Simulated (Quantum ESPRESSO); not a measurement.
# NiS: parallel and opposed starts

Aim: find out which collinear order of NiS costs least.

Method: PBEsol with U = 6 eV on Ni d (ortho-atomic projectors); plane waves with GBRV 1.5 PBEsol potentials, no spin-orbit coupling, in Quantum ESPRESSO 7.5.

The database entry behind the starting cell differs from later determinations by our own check (about 0.4 % short), so it need not match the best structure at ambient conditions.

## Step 1: The structure

It takes space group P6_3/mmc (No. 194, hexagonal). Conventional cell: a = 3.425 Å, b = 3.425 Å, c = 5.340 Å, α = 90.00°, β = 90.00°, γ = 120.00°. Nearest to Ni lie 6 S at 2.39 Å and 2 Ni at 2.67 Å. Nearest to S lie 6 Ni at 2.39 Å. Farther neighbours and most contacts between anions are not listed.

As a file:

```cif
data_structure
_symmetry_space_group_name_H-M 'P6_3/mmc'
_symmetry_Int_Tables_number 194
_cell_length_a 3.4250
_cell_length_b 3.4250
_cell_length_c 5.3400
_cell_angle_alpha 90.000
_cell_angle_beta 90.000
_cell_angle_gamma 120.000
_cell_volume 54.25
loop_
_atom_site_label
_atom_site_type_symbol
_atom_site_symmetry_multiplicity
_atom_site_Wyckoff_symbol
_atom_site_fract_x
_atom_site_fract_y
_atom_site_fract_z
_atom_site_occupancy
Ni1 Ni 2 a 0.00000 0.00000 0.00000 1
S1 S 2 c 0.33333 0.66667 0.25000 1
```

The cell comes from the Crystallography Open Database.

## Step 2: Start 1: ferro ++

The signs are those of the starting moments on the seeded atoms, the atoms that are given a moment.

The input, pw.in:

```
&CONTROL
  calculation = 'scf'
  prefix = 'pwscf'
  outdir = './tmp'
  pseudo_dir = './pseudo'
  disk_io = 'nowf'
/
&SYSTEM
  ibrav = 0
  celldm(1) = 8
  nat = 4
  ntyp = 2
  ecutwfc = 40
  ecutrho = 280
  nbnd = 35
  occupations = 'smearing'
  smearing = 'fd'
  degauss = 0.00367493
  nspin = 2
  starting_magnetization(1) = 0.1111
  starting_magnetization(2) = 0
/
&ELECTRONS
  conv_thr = 8d-09
  electron_maxstep = 150
  mixing_beta = 0.3
/
ATOMIC_SPECIES
Ni     58.6934 ni_pbesol_v1.4.uspp.F.UPF
S      32.0600 s_pbesol_v1.4.uspp.F.UPF
CELL_PARAMETERS alat
   0.8090389971054    0.0000000000000    0.0000000000000
  -0.4045194985527    0.7006483241546    0.0000000000000
   0.0000000000000    0.0000000000000    1.2613921881877
ATOMIC_POSITIONS crystal
Ni      0.0000000000    0.0000000000    0.0000000000
Ni      0.0000000000    0.0000000000    0.5000000000
S       0.3333333333    0.6666666667    0.2500000000
S       0.6666666667    0.3333333333    0.7500000000
K_POINTS automatic
6 6 6 0 0 0
HUBBARD {ortho-atomic}
U Ni-3d 6.0000
```

Run with:

```
$ OMP_NUM_THREADS=1 mpirun -n 4 pw.x -nk 4 -in pw.in > pw.out
```

The program printed:

```text
Program PWSCF v.7.5 starts

     Message from routine setup:
     using ibrav=0 with symmetry is DISCOURAGED, use correct ibrav instead

     K-points division:     npool     =       4
     Subspace diagonalization in iterative solution of the eigenvalue problem:

     G-vector sticks info
     --------------------
     sticks:   dense  smooth     PW     G-vecs:    dense   smooth      PW
     Sum         805     463    151                28913    12431    2189

     Using Slab Decomposition

     bravais-lattice index     =            0
     lattice parameter (alat)  =       8.0000  a.u.
     unit-cell volume          =     366.0915 (a.u.)^3
     number of atoms/cell      =            4
     number of atomic types    =            2
     number of electrons       =        48.00
     number of Kohn-Sham states=           35
     kinetic-energy cutoff     =      40.0000  Ry
     charge density cutoff     =     280.0000  Ry
     scf convergence threshold =      8.0E-09
     mixing beta               =       0.3000
     number of iterations used =            8  plain     mixing
     Exchange-correlation= SLA  PW   PSX  PSC
                           (   1   4  10   8   0   0   0)
     Hubbard projectors: ortho-atomic
     Hubbard parameters of DFT+U (Dudarev formulation) in eV:
     U(Ni-3d) =  6.0000

     Internal variables: lda_plus_u =T, lda_plus_u_kind = 0

     Internal variables: orbital_resolved =F, hub_pot_fix =F, apply_U = F

     celldm(1)=   8.000000  celldm(2)=   0.000000  celldm(3)=   0.000000
     celldm(4)=   0.000000  celldm(5)=   0.000000  celldm(6)=   0.000000

     crystal axes: (cart. coord. in units of alat)
               a(1) = (   0.809039   0.000000   0.000000 )
               a(2) = (  -0.404519   0.700648   0.000000 )
               a(3) = (   0.000000   0.000000   1.261392 )

     reciprocal axes: (cart. coord. in units 2 pi/alat)
               b(1) = (  1.236034  0.713625 -0.000000 )
               b(2) = (  0.000000  1.427250  0.000000 )
               b(3) = (  0.000000 -0.000000  0.792775 )

     PseudoPot. # 1 for Ni read from file:
     ni_pbesol_v1.4.uspp.F.UPF
     Pseudo is Ultrasoft + core correction, Zval = 18.0
     Generated by new atomic code, or converted to UPF format
     Using radial grid of  865 points,  6 beta functions with:
                l(1) =   0
                l(2) =   0
                l(3) =   1
                l(4) =   1
                l(5) =   2
                l(6) =   2
     Q(r) pseudized with 10 coefficients,  rinner =    0.980   0.980   0.980
                                                       0.980   0.980

     PseudoPot. # 2 for S  read from file:
     s_pbesol_v1.4.uspp.F.UPF
     Pseudo is Ultrasoft + core correction, Zval =  6.0
     Generated by new atomic code, or converted to UPF format
     Using radial grid of  907 points,  6 beta functions with:
                l(1) =   0
                l(2) =   0
                l(3) =   1
                l(4) =   1
                l(5) =   2
                l(6) =   2
     Q(r) pseudized with  8 coefficients,  rinner =    1.300   1.300   1.300
                                                       1.300   1.300

     atomic species   valence    mass     pseudopotential
     Ni               18.00    58.69340     Ni( 1.00)
     S                 6.00    32.06000     S ( 1.00)

     Starting magnetic structure
     atomic species   magnetization
     Ni              0.111
     S               0.000

     24 Sym. Ops., with inversion, found (12 have fractional translation)

   Cartesian axes

     site n.     atom                  positions (alat units)
         1        Ni     tau(   1) = (   0.0000000   0.0000000   0.0000000  )
         2        Ni     tau(   2) = (   0.0000000   0.0000000   0.6306961  )
         3        S      tau(   3) = (  -0.0000000   0.4670989   0.3153480  )
         4        S      tau(   4) = (   0.4045195   0.2335494   0.9460441  )

     number of k points=    28  Fermi-Dirac smearing, width (Ry)=  0.0037
                       cart. coord. in units 2pi/alat
        k(    1) = (   0.0000000   0.0000000   0.0000000), wk =   0.0046296
        k(    2) = (   0.0000000   0.0000000   0.1321291), wk =   0.0092593
        k(    3) = (   0.0000000   0.0000000   0.2642583), wk =   0.0092593
        k(    4) = (   0.0000000   0.0000000  -0.3963874), wk =   0.0046296
        k(    5) = (   0.0000000   0.2378749   0.0000000), wk =   0.0277778
        [... 23 further k-points ...]

     Dense  grid:    28913 G-vectors     FFT dimensions: (  36,  36,  54)

     Smooth grid:    12431 G-vectors     FFT dimensions: (  27,  27,  48)

     Check: negative core charge=   -0.000010
     Generating pointlists ...
     new r_m :   0.2325 (alat units)  1.8598 (a.u.) for type    1
     new r_m :   0.2325 (alat units)  1.8598 (a.u.) for type    2

     Initial potential from superposition of free atoms

     starting charge      43.9999, renormalised to      48.0000

     STARTING HUBBARD OCCUPATIONS:

     =================== HUBBARD OCCUPATIONS ===================
     ------------------------ ATOM    1 ------------------------
     Tr[ns(  1)] (up, down, total) =   5.00000  3.00000  8.00000
     Atomic magnetic moment for atom   1 =   2.00000
     [... lines left out ...]
     ------------------------ ATOM    2 ------------------------
     Tr[ns(  2)] (up, down, total) =   5.00000  3.00000  8.00000
     Atomic magnetic moment for atom   2 =   2.00000
     [... lines left out ...]
     Number of occupied Hubbard levels =   16.0000

     Atomic wfc used for Hubbard projectors are orthogonalized

     Starting wfcs are   34 randomized atomic wfcs +    1 random wfcs

     Self-consistent Calculation

     iteration #  1     ecut=    40.00 Ry     beta= 0.30
     Davidson diagonalization with overlap
     ethr =  1.00E-02,  avg # of iterations =  6.1

     =================== HUBBARD OCCUPATIONS ===================
     ------------------------ ATOM    1 ------------------------
     Tr[ns(  1)] (up, down, total) =   1.36152  0.58654  1.94806
     Atomic magnetic moment for atom   1 =   0.77497
     [... lines left out ...]
     ------------------------ ATOM    2 ------------------------
     Tr[ns(  2)] (up, down, total) =   1.36152  0.58654  1.94806
     Atomic magnetic moment for atom   2 =   0.77497
     [... lines left out ...]
     Number of occupied Hubbard levels =    3.8961

     total energy              =    -705.54778839 Ry
     estimated scf accuracy    <      90.55399877 Ry

     total magnetization       =     1.57 Bohr mag/cell
     absolute magnetization    =     1.80 Bohr mag/cell

     iteration #  2     ecut=    40.00 Ry     beta= 0.30
     Davidson diagonalization with overlap
     ethr =  1.00E-02,  avg # of iterations =  3.0

     total energy              =    -731.62730127 Ry
     estimated scf accuracy    <      33.23007924 Ry

     total magnetization       =     0.20 Bohr mag/cell
     absolute magnetization    =     0.22 Bohr mag/cell

     iteration #  3     ecut=    40.00 Ry     beta= 0.30
     Davidson diagonalization with overlap
     ethr =  1.00E-02,  avg # of iterations =  2.0

     total energy              =    -732.56037054 Ry
     estimated scf accuracy    <       7.22290627 Ry

     total magnetization       =     0.61 Bohr mag/cell
     absolute magnetization    =     0.61 Bohr mag/cell

     [... further iterations left out ...]

     iteration # 31     ecut=    40.00 Ry     beta= 0.30
     Davidson diagonalization with overlap
     ethr =  3.54E-09,  avg # of iterations =  1.8

     total energy              =    -733.90511268 Ry
     estimated scf accuracy    <       0.00000051 Ry

     total magnetization       =     3.80 Bohr mag/cell
     absolute magnetization    =     3.81 Bohr mag/cell

     iteration # 32     ecut=    40.00 Ry     beta= 0.30
     Davidson diagonalization with overlap
     ethr =  1.06E-09,  avg # of iterations =  2.0

     total energy              =    -733.90511296 Ry
     estimated scf accuracy    <       0.00000019 Ry

     total magnetization       =     3.80 Bohr mag/cell
     absolute magnetization    =     3.81 Bohr mag/cell

     iteration # 33     ecut=    40.00 Ry     beta= 0.30
     Davidson diagonalization with overlap
     ethr =  4.00E-10,  avg # of iterations =  2.0

     total energy              =    -733.90511306 Ry
     estimated scf accuracy    <          8.2E-09 Ry

     total magnetization       =     3.80 Bohr mag/cell
     absolute magnetization    =     3.81 Bohr mag/cell

     iteration # 34     ecut=    40.00 Ry     beta= 0.30
     Davidson diagonalization with overlap
     ethr =  1.71E-11,  avg # of iterations =  2.9

     Magnetic moment per site  (integrated on atomic sphere of radius R)
     atom   1 (R=0.232)  charge= 16.3305  magn=  1.5111
     atom   2 (R=0.232)  charge= 16.3305  magn=  1.5111
     atom   3 (R=0.232)  charge=  4.1311  magn=  0.2693
     atom   4 (R=0.232)  charge=  4.1311  magn=  0.2693

     End of self-consistent calculation

     =================== HUBBARD OCCUPATIONS ===================
     ------------------------ ATOM    1 ------------------------
     Tr[ns(  1)] (up, down, total) =   4.93687  3.46347  8.40034
     Atomic magnetic moment for atom   1 =   1.47340
     [... lines left out ...]
     ------------------------ ATOM    2 ------------------------
     Tr[ns(  2)] (up, down, total) =   4.93687  3.46347  8.40034
     Atomic magnetic moment for atom   2 =   1.47340
     [... lines left out ...]
     Number of occupied Hubbard levels =   16.8007

     [... lines left out ...]
     the Fermi energy is    12.7942 ev

!    total energy              =    -733.90511307 Ry
     estimated scf accuracy    <          3.2E-09 Ry
     smearing contrib. (-TS)   =      -0.00087367 Ry
     internal energy E=F+TS    =    -733.90423941 Ry

     The total energy is F=E-TS. E is the sum of the following terms:
     one-electron contribution =    -516.78479523 Ry
     hartree contribution      =     282.47264620 Ry
     xc contribution           =     -87.41988492 Ry
     ewald contribution        =    -412.40287979 Ry
     Hubbard energy            =       0.23067433 Ry

     total magnetization       =     3.80 Bohr mag/cell
     absolute magnetization    =     3.81 Bohr mag/cell

     convergence has been achieved in  34 iterations

=------------------------------------------------------------------------------=
   JOB DONE.
=------------------------------------------------------------------------------=
```

The job ended after 47 s (4 MPI ranks of Arm Neoverse V2, shared host; peak memory 0.41 GiB; 3.2 min of CPU time).

Spin moment in the atom's sphere by atom:

```tsv
atom	spin moment in the atom's sphere (μB)
Ni1	1.51
Ni2	1.51
S3	0.27
S4	0.27
```

Numbers from this step:

| Property | Result |
| --- | --- |
| smearing term TS | 0.01189 eV |
| magnetization | 3.798 μB |
| absolute magnetization | 3.812 μB |
| final state | ferromagnetic |

Spin density in the ac plane at fractional y = 0.000, with atoms of Ni within 0.2 Å of it.

Ten even steps from '0' (0.0 e/Å³) to '9' (4.6 e/Å³), each cell a mean:
```
54100000000015
01000000000001
00000000000000
00000000000000
00000000000000
00000000000000
00000000000000
00000000000000
12000000000012
75100000000016
95100000000017
12100000000013
00000000000000
00000000000000
00000000000000
00000000000000
00000000000000
00000000000000
00000000000000
43100000000014
95100000000017
```
Columns run along a (3.4 Å), rows up along c (5.3 Å). Atoms in or near the plane, at fractional coordinates: Ni at (0.00, 0.00), Ni at (0.00, 0.50).

Valence density in the ac plane at fractional y = 0.000, with atoms of Ni within 0.2 Å of it. It is the smooth field of the valence electrons, not physical close to the nuclei.

Values in e/Å³, 21 rows by 14 columns, each cell a mean:
```
34 21  6  1  0  0  0  0  0  0  0  2  8 25
12  6  2  1  0  0  0  0  0  0  0  1  3  8
 2  1  1  0  0  0  0  0  0  0  0  0  1  1
 0  0  0  0  0  0  0  0  0  0  0  0  0  0
 0  0  0  0  0  0  0  0  0  0  0  0  0  0
 0  0  0  0  0  0  0  0  0  0  0  0  0  0
 1  0  0  0  0  0  0  0  0  0  0  0  0  0
 3  2  1  0  0  0  0  0  0  0  0  0  1  2
18 10  3  1  0  0  0  0  0  0  0  1  4 12
36 25  7  1  0  0  0  0  0  0  0  2 10 29
38 28  8  1  0  0  0  0  0  0  0  2 11 32
23 13  4  1  0  0  0  0  0  0  0  1  5 15
 5  3  1  0  0  0  0  0  0  0  0  1  1  3
 1  1  0  0  0  0  0  0  0  0  0  0  0  1
 0  0  0  0  0  0  0  0  0  0  0  0  0  0
 0  0  0  0  0  0  0  0  0  0  0  0  0  0
 0  0  0  0  0  0  0  0  0  0  0  0  0  0
 1  1  1  0  0  0  0  0  0  0  0  0  1  1
 8  5  2  1  0  0  0  0  0  0  0  1  2  6
29 18  5  1  0  0  0  0  0  0  0  1  7 21
38 29  9  1  0  0  0  0  0  0  0  2 12 34
```
Columns run along a (3.4 Å), rows up along c (5.3 Å). Atoms in or near the plane, at fractional coordinates: Ni at (0.00, 0.00), Ni at (0.00, 0.50).

[end of part 1 of 2]

[Logs and program files are shortened in this print: banners, set-up blocks, solver, clock and traceback lines can be left out without a mark of their own.]

[Logs are printed without paths, hosts, clocks, repeated set-up lines and the standing remarks that a program may print on its own settings, such as how far it seeks lower states.]

[Hosts, paths, dates, database ids (printed as entryN), source tags and the programs' standing remarks are cut or masked in the printed files.]

[Where a cell is said to come from a database of computed structures, the database is the Materials Project.]
